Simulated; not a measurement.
## Moving the knobs of a GW run on Si2MoN4 (MoSi2N4-type monolayer)

Aim: change settings of a G0W0 run on Si2MoN4 (MoSi2N4-type monolayer) and see what moves.

Method: G0W0 on PBEsol, plane waves, PAW.

In doubt: GW ran without a cut-off Coulomb interaction for the vacuum (step 4), so the values of those runs are not to be relied on.

## (1) Starting point

The cell holds 7 atoms: 1 Mo, 4 N and 2 Si. Its edges and angles: a = 2.890 Å, b = 2.890 Å, c = 37.100 Å, α = 90.0°, β = 90.0°, γ = 120.0°. Vacuum lies along c.

As a file:

```xyz
7
Lattice="2.8899 0.0000 0.0000 -1.4449 2.5027 0.0000 0.0000 0.0000 37.1000" Properties=species:S:1:pos:R:3
Mo    0.0000    0.0000   18.5500
N     0.0000    1.6685   19.7854
N     0.0000    1.6685   17.3146
Si    0.0000    1.6685   21.5255
Si    0.0000    1.6685   15.5745
N     1.4449    0.8342   22.0341
N     1.4449    0.8342   15.0659
```

The structure was relaxed with PBEsol. The runs that relaxed it are not among those shown. The default PAW set here is soft_2. Its files were made with PBE. The Coulomb interaction is cut off across the vacuum.

## (2) The base run: 6×6×1 mesh, 326 empty bands, screening to 66 eV

Now the one-shot GW correction: screening in the RPA, then the self-energy of the levels asked for.

Contents of input.yaml:

```yaml
crystal:
  lattice:
    - [2.8898995582, 0.0, 0.0]
    - [-1.4449497791, 2.5027264318, 0.0]
    - [0.0, 0.0, 37.1]
  atoms:
    - { symbol: Mo, position: [0.0, 0.0, 0.5] }
    - { symbol: "N", position: [0.3333333333, 0.6666666667, 0.5332982287] }
    - { symbol: "N", position: [0.3333333333, 0.6666666667, 0.4667017713] }
    - { symbol: Si, position: [0.3333333333, 0.6666666667, 0.5802011075] }
    - { symbol: Si, position: [0.3333333333, 0.6666666667, 0.4197988925] }
    - { symbol: "N", position: [0.6666666667, 0.3333333333, 0.5939103712] }
    - { symbol: "N", position: [0.6666666667, 0.3333333333, 0.4060896288] }
  periodic: [true, true, false]
kpoints:
  mp_grid: { grid: [6, 6, 1] }
hamiltonian:
  xc: pbesol
scf:
  occupations: { method: fixed }
gw:
  n_empty_bands: 326
  ecut_chi: 66.0
  qp_bands: [v2, c2]
  qp_kpoints: band_edges
  screening: { model: contour_deformation }
```

The run is started by

```
$ dft run input.yaml --threads 3 --pin off --max-ram 92160MiB --backend cuda --events-out ev --progress --plain --runs-dir out --devices 1 --max-vram 13GiB
```

Numbers of over 12 decimals in the logs are rounded to 6 here.

The log of the run:

```text
GPUs: using 1 of 1 available (devices: 1).
Engine: dft, x86_64-unknown-linux-gnu
Pseudopotentials: kind: paw
Pseudopotential: Mo, paw, valence charge 14, recommended cutoff 420 eV (normal), Mo.paw
Pseudopotential: N, paw, valence charge 5, recommended cutoff 420 eV (normal), N.paw
Pseudopotential: Si, paw, valence charge 4, recommended cutoff 420 eV (normal), Si.paw
Functional definition: PBEsol
  exchange = pbesol_x
  correlation = pbesol_c
device memory: the entry about to start is reckoned to put 2.5 GiB on a device that reports 45.6 GiB free (of which the cap on the GPU budget leaves the run 13.0 GiB)
GPU FFT provider: cuFFT
GPU libraries: cuBLAS 13.8.2, cuFFT 12.4.0, cuSOLVER 12.3.4
Crystal: 7 atoms, lattice volume = 268.330 Å³
Basis set: ecut = 420 eV, 5259 PW (Γ)
Bands: 28, of which v1, the nominal top of the filled ones, is band 21 counted from 1 (20 counted from 0)
Symmetry: 12 space group operations
Space group: P-6m2 (ITA 187), of the structure as read, at distance tolerance 6.4e-5 Å
k-points: 7 of 36 (time reversal used)
Non-local potential: Mo, projectors of the file, l = 0: 3, l = 1: 2, l = 2: 2, l = 3: 1
Non-local potential: N, projectors of the file, l = 0: 2, l = 1: 2, l = 2: 1
Non-local potential: Si, projectors of the file, l = 0: 2, l = 1: 2, l = 2: 2
PAW form: soft (Blöchl's): semilocal exchange-correlation on the pseudo side does not see the compensation charge
PAW frozen core: Mo, regenerated for the run's functional, and the local potential with it (the file was generated under x = pbe(κ = 0.804, μ = 0.219515), c = pbe(β = 0.066725))
PAW frozen core: N, regenerated for the run's functional, and the local potential with it (the file was generated under x = pbe(κ = 0.804, μ = 0.219515), c = pbe(β = 0.066725))
PAW frozen core: Si, regenerated for the run's functional, and the local potential with it (the file was generated under x = pbe(κ = 0.804, μ = 0.219515), c = pbe(β = 0.066725))
PAW one-centre angular grid: Mo, 590 points (default); XC on 64 Gauss nodes
PAW one-centre angular grid: N, 110 points (default); XC on 64 Gauss nodes
PAW one-centre angular grid: Si, 110 points (default); XC on 64 Gauss nodes
Initial density: superposition of atomic densities (neutral atoms: chi_scale 0, normalization atom), corrected by the library's trained network
Initial wavefunctions: pseudopotential atomic-orbital guess
GPU buffer pool allocated for 100000 grid points (all kernels)
GPU transforms: local potential and band sums: pruned to the plane-wave sphere, on 20×20×250
Functional: x = pbesol(κ = 0.804, μ = 0.123457), c = pbesol(β = 0.046)
SCF iter   1: F=—  HF=-7661.916976 eV  |F-HF|=—  |Δ(HF+E_count)|=         —  Δρ=6.81e-3  dr2=1.10e-1  ethr=1.77e-3  ⟨swp⟩=7.4  Hψ=1270  notcnv=0  defer=35
[...]
k-point 6: bands = [... 17 lower, -8.4735, -8.0377, -7.6671, -5.7563, -3.6591, -1.2558, -0.3911, -0.3248, ... 3 higher]
  ° read free of the cell's end (the report's vacuum.weakly_bound_levels)
--- G₀W₀: contour deformation, 6 samples at zero and on the imaginary axis and 2 off it, 36 q-points, 326 empty bands' worth ---
  eigenvalues of the whole cell's RPA ε∞ on this k-mesh (on a slab, of 1 + 4πα/V) = 1.2061, 3.2038, 3.2038; static W/v taken at q = 0 is 0.481935
  band pass: the eigensolver left bands unlocked in 1 slot; of largest residual, k=3: 1 band unlocked, the lowest band 351 (counted from 1), max residual 6.27e-3 eV over all its bands; `*` marks the rows of those k-points, and any row can be off: every row's sums read bands of every k-point
  bands read: the sum over 347 bands ends inside a degenerate multiplet in 1 slot, whose members it reads at an even weight; the widest, k=0: bands 347 to 348 (counted from 1) at 1/2 each
  gw.qp_kpoints: band_edges: 6 of 7 stored k-points solved, in 1 pass; an edge of the gap read off the rows below is read off those points alone
    valence top: of the k-points left out ik 4 came nearest to being solved in a further pass, in band 21 (counted from 1, as in the quasiparticle table): it holds the edge there only if its correction is more favourable than any solved in that band by at least 1.294 eV; those differ by 0.218 eV
    conduction bottom: of the k-points left out ik 4 came nearest to being solved in a further pass, in band 22 (counted from 1, as in the quasiparticle table): it holds the edge there only if its correction is more favourable than any solved in that band by at least 0.901 eV; those differ by 0.209 eV
    ik  band        ε_KS         Σx   Σc(E_QP)       V_xc       Z   E_QP_lin       E_QP  E_QP is
     0    20     -7.7600   -21.1259     3.5144   -17.2704  0.7566    -8.1038    -8.1011  root
     0    21     -5.3868   -20.9200     1.2002   -19.9152  0.7576    -5.1920    -5.1915  root
     0    22     -2.5584   -15.1525    -3.8979   -20.1787  0.7492    -1.3943    -1.4301  root
     0    23     -2.5584   -15.1525    -3.8979   -20.1787  0.7492    -1.3943    -1.4301  root
     1    20     -7.6126   -21.5269     3.5087   -17.7754  0.7545    -7.8564    -7.8554  root
     1    21     -6.0074   -20.8386     1.5024   -19.4856  0.7527    -5.8584    -5.8581  root
     1    22     -2.7198   -14.5583    -3.8589   -19.4838  0.7581    -1.6232    -1.6532  root
     1    23     -2.6418   -15.4005    -3.9744   -20.5064  0.7499    -1.4746    -1.5102  root
[...]
3    20     -7.3555   -21.3994     3.5741   -17.4010  0.7554    -7.7836    -7.7798  root *
     3    21     -6.4587   -20.0462     1.6365   -18.4361  0.7583    -6.4324    -6.4323  root *
     3    22     -3.0812    -8.5687    -4.2071   -13.7371  0.7945    -2.0993    -2.1199  root *
     3    23     -2.5814    -9.1843    -4.2944   -14.5204  0.7861    -1.5116    -1.5397  root *
[...]
6    20     -7.6671   -20.9750     3.2878   -17.2081  0.7545    -8.1519    -8.1463  root
     6    21     -5.7563   -20.8837     1.1157   -20.0126  0.7581    -5.5125    -5.5117  root
     6    22     -3.6591   -17.1254    -3.3289   -21.5385  0.7531    -2.5475    -2.5749  root
     6    23     -1.2558   -15.9546    -5.1280   -22.2124  0.7286    -0.0719    -0.1260  root
[key lines of the parts left out:]
SCF converged after 8 iterations
Free energy (F): -7661.894038 eV
Fermi energy:    -5.386770 eV
```

It took 14 s on 1 × NVIDIA H100 80GB HBM3 (shared by 6 runs) with 3 threads of AMD EPYC 7R13 (Zen 3), shared host; peak memory 1.5 GiB; 21 s of CPU time.

In the SCF lines HF is the Harris–Foulkes energy and dr2 the Hartree energy of the density residual, in eV; the loop may stop once dr2 is under the threshold and the program's other checks hold. Hψ counts applications of the Hamiltonian.

Numbers from this step:

* bands summed: 347
* plane waves in the screening matrix: 283
* q-points in the mesh: 36
* G0W0 gap on the mesh: 2.617 eV
* k of the valence top: 0, 0, 0
* k of the conduction bottom: 0.3333, 0.3333, 0
* starting gap on the mesh: 1.728 eV
* Z at the valence top: 0.7576
* Z at the conduction bottom: 0.7531
* least direct G0W0 gap on the computed points: 2.937 eV

The gap on the mesh goes from 1.73 eV to 2.62 eV, a correction of +0.89 eV. Between the two edge states, bare exchange in place of the xc potential would open the gap by 5.42 eV, and correlation takes back 4.53 eV.

## (3) Variant: taller cell

The cell differs from the one that the last finished run ended in (c 37.100 → 49.100 Å).

Contents of input.yaml:

```yaml
crystal:
  lattice:
    - [2.8898995582, 0.0, 0.0]
    - [-1.4449497791, 2.5027264318, 0.0]
    - [0.0, 0.0, 49.1]
  atoms:
    - { symbol: Mo, position: [0.0, 0.0, 0.5] }
    - { symbol: "N", position: [0.3333333333, 0.6666666667, 0.5251601687] }
    - { symbol: "N", position: [0.3333333333, 0.6666666667, 0.4748398313] }
    - { symbol: Si, position: [0.3333333333, 0.6666666667, 0.5606000221] }
    - { symbol: Si, position: [0.3333333333, 0.6666666667, 0.4393999779] }
    - { symbol: "N", position: [0.6666666667, 0.3333333333, 0.570958753] }
    - { symbol: "N", position: [0.6666666667, 0.3333333333, 0.429041247] }
  periodic: [true, true, false]
kpoints:
  mp_grid: { grid: [6, 6, 1] }
hamiltonian:
  xc: pbesol
scf:
  occupations: { method: fixed }
gw:
  n_empty_bands: 432
  ecut_chi: 66.0
  qp_bands: [v2, c2]
  qp_kpoints: band_edges
  screening: { model: contour_deformation }
```

The log of the run:

```text
GPUs: using 1 of 1 available (devices: 1).
[...]
GPU FFT provider: cuFFT
GPU libraries: cuBLAS 13.8.2, cuFFT 12.4.0, cuSOLVER 12.3.4
Crystal: 7 atoms, lattice volume = 355.122 Å³
Basis set: ecut = 420 eV, 6921 PW (Γ)
Bands: 28, of which v1, the nominal top of the filled ones, is band 21 counted from 1 (20 counted from 0)
[... 1 set-up line as in the run before ...]
[...]
k-points: 7 of 36 (time reversal used)
[...]
GPU buffer pool allocated for 144000 grid points (all kernels)
[...]
SCF iter   1: F=—  HF=-7661.917120 eV  |F-HF|=—  |Δ(HF+E_count)|=         —  Δρ=5.94e-3  dr2=1.10e-1  ethr=1.77e-3  ⟨swp⟩=7.4  Hψ=1286  notcnv=0  defer=35
[...]
SCF iter   9: F=-7661.893969 eV  HF=-7661.893969 eV  |F-HF|=6.01e-8  |Δ(HF+E_count)|=   1.30e-8  Δρ=3.18e-6  dr2=7.14e-8  ethr=2.38e-10  ⟨swp⟩=24.9  Hψ=1365  notcnv=0
SCF 1 converged in 9 iterations: F = -7661.893969 eV  dr2 = 7.14e-8
[...]
NSCF: frozen V_eff on 7 k-points
[...]
G₀W₀ screening: q 1/7
[... further progress lines ...]
SCF converged after 9 iterations
Free energy (F): -7661.893969 eV
[...]
Internal energy: -7661.893969 eV  (E = F + TS)
E sigma→0 (E₀):  -7661.893969 eV
Fermi energy:    -5.386957 eV
[...]
--- Band table (eV; the first three rows and the last of 7) ---
  k-point 0: bands = [... 17 lower, -8.0359, -8.0359, -7.7600, -5.3870, -2.5586, -2.5586, -2.2722, -2.2722, ... 3 higher]
  k-point 1: bands = [... 17 lower, -8.5110, -8.4505, -7.6127, -6.0076, -2.7201, -2.6420, -2.2503, -1.6055, ... 3 higher]
  k-point 2: bands = [... 17 lower, -8.6107, -7.9150, -7.6055, -6.6899, -2.5527, -2.5164, -2.2985, -1.3157, ... 3 higher]
  k-point 6: bands = [... 17 lower, -8.4737, -8.0380, -7.6674, -5.7566, -3.6594, -1.2561, -0.3914, -0.3251, ... 3 higher]
  ° read free of the cell's end (the report's vacuum.weakly_bound_levels)
[...]
0    20     -7.7600   -21.1257     3.5117   -17.2701  0.7566    -8.1067    -8.1040  root
     0    21     -5.3870   -20.9201     1.1975   -19.9151  0.7575    -5.1950    -5.1944  root
     0    22     -2.5586   -15.1524    -3.9014   -20.1785  0.7491    -1.3983    -1.4338  root
     0    23     -2.5586   -15.1524    -3.9014   -20.1785  0.7491    -1.3983    -1.4338  root
     1    20     -7.6127   -21.5269     3.5059   -17.7754  0.7545    -7.8593    -7.8583  root
     1    21     -6.0076   -20.8387     1.4996   -19.4855  0.7526    -5.8615    -5.8611  root
     1    22     -2.7201   -14.5583    -3.8622   -19.4838  0.7581    -1.6269    -1.6567  root
     1    23     -2.6420   -15.4004    -3.9780   -20.5063  0.7499    -1.4787    -1.5141  root
[...]
6    20     -7.6674   -20.9751     3.2850   -17.2082  0.7545    -8.1550    -8.1493  root
     6    21     -5.7566   -20.8838     1.1119   -20.0127  0.7581    -5.5166    -5.5158  root
     6    22     -3.6594   -17.1254    -3.3323   -21.5385  0.7531    -2.5514    -2.5786  root
     6    23     -1.2561   -15.9547    -5.1316   -22.2125  0.7285    -0.0763    -0.1300  root
```

The job ended after 61 s (1 × NVIDIA H100 80GB HBM3 (shared by 6 runs) with 3 threads; peak memory 1.8 GiB; 81 s of CPU time).

The G0W0 gap on the mesh is 2.616 eV.

Against the base:

```csv
setting,base,variant
empty bands,326,432
cell height (Å),37.1,49.1
```

```csv
quantity,variant,base
starting gap on the mesh,1.728,1.728
G0W0 gap on the mesh,2.616,2.617
least direct G0W0 gap on the computed points,2.937,2.937
Z at the valence top,0.758,0.758
Z at the conduction bottom,0.753,0.753
```

## (4) Variant: repeated sheets, Coulomb interaction not cut

The cell differs from the one that the last finished run ended in (c 49.100 → 31.000 Å).

Contents of input.yaml:

```yaml
crystal:
  lattice:
    - [2.8898995582, 0.0, 0.0]
    - [-1.4449497791, 2.5027264318, 0.0]
    - [0.0, 0.0, 31.0]
  atoms:
    - { symbol: Mo, position: [0.0, 0.0, 0.5] }
    - { symbol: "N", position: [0.3333333333, 0.6666666667, 0.5398504608] }
    - { symbol: "N", position: [0.3333333333, 0.6666666667, 0.4601495392] }
    - { symbol: Si, position: [0.3333333333, 0.6666666667, 0.5959826157] }
    - { symbol: Si, position: [0.3333333333, 0.6666666667, 0.4040173843] }
    - { symbol: "N", position: [0.6666666667, 0.3333333333, 0.6123895088] }
    - { symbol: "N", position: [0.6666666667, 0.3333333333, 0.3876104912] }
  periodic: [true, true, true]
kpoints:
  mp_grid: { grid: [6, 6, 1] }
hamiltonian:
  xc: pbesol
scf:
  occupations: { method: fixed }
gw:
  n_empty_bands: 272
  ecut_chi: 66.0
  qp_bands: [v2, c2]
  qp_kpoints: band_edges
  screening: { model: contour_deformation }
```

The log of the run:

```text
GPUs: using 1 of 1 available (devices: 1).
[...]
GPU FFT provider: cuFFT
GPU libraries: cuBLAS 13.8.2, cuFFT 12.4.0, cuSOLVER 12.3.4
Crystal: 7 atoms, lattice volume = 224.211 Å³
Basis set: ecut = 420 eV, 4411 PW (Γ)
Bands: 28, of which v1, the nominal top of the filled ones, is band 21 counted from 1 (20 counted from 0)
[... 1 set-up line as in the run before ...]
[...]
k-points: 7 of 36 (time reversal used)
[...]
GPU buffer pool allocated for 86400 grid points (all kernels)
[...]
SCF iter   1: F=—  HF=-7661.920565 eV  |F-HF|=—  |Δ(HF+E_count)|=         —  Δρ=7.52e-3  dr2=1.11e-1  ethr=1.77e-3  ⟨swp⟩=5.6  Hψ=1005  notcnv=0  defer=30
[...]
SCF iter   8: F=-7661.894098 eV  HF=-7661.894098 eV  |F-HF|=1.35e-8  |Δ(HF+E_count)|=   3.93e-7  Δρ=5.51e-6  dr2=8.12e-8  ethr=2.38e-10  ⟨swp⟩=14.9  Hψ=1126  notcnv=0
SCF 1 converged in 8 iterations: F = -7661.894098 eV  dr2 = 8.12e-8
[...]
G₀W₀ screening: q 1/7
[... further progress lines ...]
SCF converged after 8 iterations
Free energy (F): -7661.894098 eV
[...]
Internal energy: -7661.894098 eV  (E = F + TS)
E sigma→0 (E₀):  -7661.894098 eV
Fermi energy:    0.155030 eV
[...]
--- Band table (eV; the first three rows and the last of 7) ---
  k-point 0: bands = [... 17 lower, -2.4939, -2.4939, -2.2182, 0.1550, 2.9834, 2.9834, 3.2698, 3.2698, ... 3 higher]
  k-point 1: bands = [... 17 lower, -2.9690, -2.9085, -2.0708, -0.4656, 2.8219, 2.9000, 3.2917, 3.9365, ... 3 higher]
  k-point 2: bands = [... 17 lower, -3.0687, -2.3729, -2.0635, -1.1478, 2.9893, 3.0256, 3.2434, 4.2263, ... 3 higher]
  k-point 6: bands = [... 17 lower, -2.9317, -2.4960, -2.1255, -0.2146, 1.8827, 4.2859, 5.1506, 5.2169, ... 3 higher]
[...]
0    20     -2.2182   -21.1456     3.5817   -17.2704  0.7561    -2.5136    -2.5117  root
     0    21      0.1550   -20.9404     1.2760   -19.9152  0.7571     0.4049     0.4057  root
     0    22      2.9834   -15.1372    -3.9064   -20.1788  0.7488     4.1540     4.1185  root
     0    23      2.9834   -15.1372    -3.9064   -20.1788  0.7488     4.1540     4.1185  root
     1    20     -2.0708   -21.5461     3.5778   -17.7755  0.7540    -2.2642    -2.2636  root
     1    21     -0.4656   -20.8515     1.5756   -19.4856  0.7522    -0.2566    -0.2559  root
     1    22      2.8219   -14.5344    -3.8729   -19.4838  0.7577     3.9284     3.8984  root
     1    23      2.9000   -15.3872    -3.9821   -20.5064  0.7495     4.0724     4.0372  root
[...]
6    20     -2.1255   -20.9929     3.3551   -17.2083  0.7541    -2.5593    -2.5549  root
     6    21     -0.2146   -20.8974     1.1897   -20.0127  0.7576     0.0893     0.0905  root
     6    22      1.8827   -17.1227    -3.3335   -21.5385  0.7527     2.9915     2.9650  root
     6    23      4.2859   -15.9433    -5.1352   -22.2124  0.7282     5.4736     5.4198  root
```

Run time: 18 s. Hardware: 1 × NVIDIA H100 80GB HBM3 (shared by 6 runs) with 3 threads; peak memory 1.3 GiB.

Against the base:

```csv
setting,base,variant
empty bands,326,272
cell height (Å),37.1,31.0
Coulomb cut-off,across the vacuum,none
```

```csv
quantity,variant,base
starting gap on the mesh,1.728,1.728
G0W0 gap on the mesh,2.559,2.617
least direct G0W0 gap on the computed points,2.875,2.937
Z at the valence top,0.757,0.758
Z at the conduction bottom,0.753,0.753
```

## (5) What came out

```
base                                         : 2.62 eV, 14 s
taller cell                                  : 2.62 eV, 61 s
repeated sheets, Coulomb interaction not cut : 2.56 eV, 18 s
```

Taller cell: the gap moves by −0.001 eV and the time by a factor of 4.4. The variant differs from the base in empty bands and cell height together, so the change can't be laid to one of them. Repeated sheets, Coulomb interaction not cut: the gap moves by −0.06 eV; such settings are too crude to quote. The variant differs from the base in empty bands, cell height and Coulomb cut-off together, so the change can't be laid to one of them. All runs here use a coarse mesh and modest cutoffs; they test settings and are not final values. The mesh in the plane is coarse for a sheet; gap and any exciton binding can still move on denser ones. The many-body steps are scalar-relativistic: spin-orbit coupling is not in them.

[Paths, hosts, dates, memory and timing lines, banners, echoed tables and standing remarks are left out of the program output.]

[Logs are printed without paths, hosts, clocks, repeated set-up lines and the standing remarks that a program may print on its own settings, such as how far it seeks lower states.]

[Runs of the session that timed out or met a known fault of the program may be left out.]

[Cells called generated may have been cut or substituted from an entry of the Crystallography Open Database or the Materials Project.]

[Hosts, paths, dates, database ids (printed as entryN), source tags and the programs' standing remarks are cut or masked in the printed files.]
